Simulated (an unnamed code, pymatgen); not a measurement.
# What cell gives these lines?

A single-phase powder gives the lines below with neutrons of λ = 1.494 Å. Its formula is TlS3Br. Its calculated density is 4.84 g/cm³.

Calculated pattern (pymatgen): kinematic powder neutron diffraction, constant wavelength, bound coherent scattering lengths of natural elements, Lorentz factor 1/(sin² θ cos θ), nuclear scattering alone, no thermal factor. Listed are the 25 strongest lines between 0° and 65°.

| 2θ (°) | I |
| --- | --- |
| 15.745 | 9.1 |
| 17.317 | 52.7 |
| 19.834 | 11.6 |
| 23.487 | 15.5 |
| 25.424 | 100.0 |
| 31.797 | 58.8 |
| 35.046 | 49.1 |
| 35.659 | 52.9 |
| 36.096 | 12.9 |
| 36.429 | 25.4 |
| 37.759 | 6.9 |
| 40.297 | 76.1 |
| 48.040 | 56.0 |
| 48.856 | 15.2 |
| 50.861 | 28.4 |
| 51.191 | 14.0 |
| 52.220 | 97.5 |
| 52.915 | 26.6 |
| 53.697 | 6.5 |
| 53.899 | 6.9 |
| 58.720 | 22.5 |
| 59.180 | 22.3 |
| 61.533 | 21.0 |
| 63.770 | 10.0 |
| 64.623 | 19.6 |

Q: What are the crystal system, the lattice parameters and the possible space groups?

The lines index on orthorhombic axes, where 1/d² = h²/a² + k²/b² + l²/c². Least squares over the listed lines gives 1/a² = 0.043002, 1/b² = 0.010154 and 1/c² = 0.033620 Å⁻².

```
2θ (°)  1/d² obs  hkl  1/d² calc
15.745   0.03362  001    0.03362
17.317   0.04062  020    0.04061
19.834   0.05315  110    0.05316
23.487   0.07424  021    0.07423
25.424   0.08678  111    0.08678
31.797   0.13448  002    0.13448
35.046   0.16246  040    0.16246
35.659   0.16801  131    0.16801
36.096   0.17201  200    0.17201
36.429   0.17509  022    0.17509
37.759   0.18764  112    0.18763
40.297   0.21263  220    0.21262
48.040   0.29694  042    0.29694
48.856   0.30649  202    0.30649
```

(The table shows the first 14 lines; the rest index alike.) Cell: a = 4.8223 Å, b = 9.9240 Å, c = 5.4539 Å; volume 261.0 Å³. The axes may be named in another order, which changes the symbols below.

All indices obey h+k=2n, so the lattice is C-centred (C). The space group sets no further condition on zones or rows. Absences alone leave C222, Cmm2, C2mm, Cm2m and Cmmm; intensities must choose among them.

Z = ρV/(1.6605 M) = 4.84 × 261.0/(1.6605 × 380.48) = 2.00, so Z = 2.

The pattern was computed from this structure, TlS3Br, Cmmm (no. 65):

```
site  atom    x    y    z
  2a    Tl    0    0    0
  2c    Br  1/2    0  1/2
  4e     S  1/4  3/4    0
  2d     S    0    0  1/2
```

The structure is made up (other elements in a known structure type) and was relaxed with DFT (PBEsol) in that symmetry; it need not be stable.

Run times and hardware (TlS3Br), all on 4 threads of Arm Neoverse V1, shared host:

| program | run | level | atoms | k-mesh | cutoff | wall time |
| --- | --- | --- | --- | --- | --- | --- |
| pymatgen | neutron powder pattern | – | – | – | – | 1.5 s |
| unnamed code | cell relaxation | PBEsol | 5 | 6×6×6 | 420 eV | 36 s |

[Logs are printed without paths, hosts, clocks, repeated set-up lines and the standing remarks that a program may print on its own settings, such as how far it seeks lower states.]

[A formula made up here can match a known compound.]
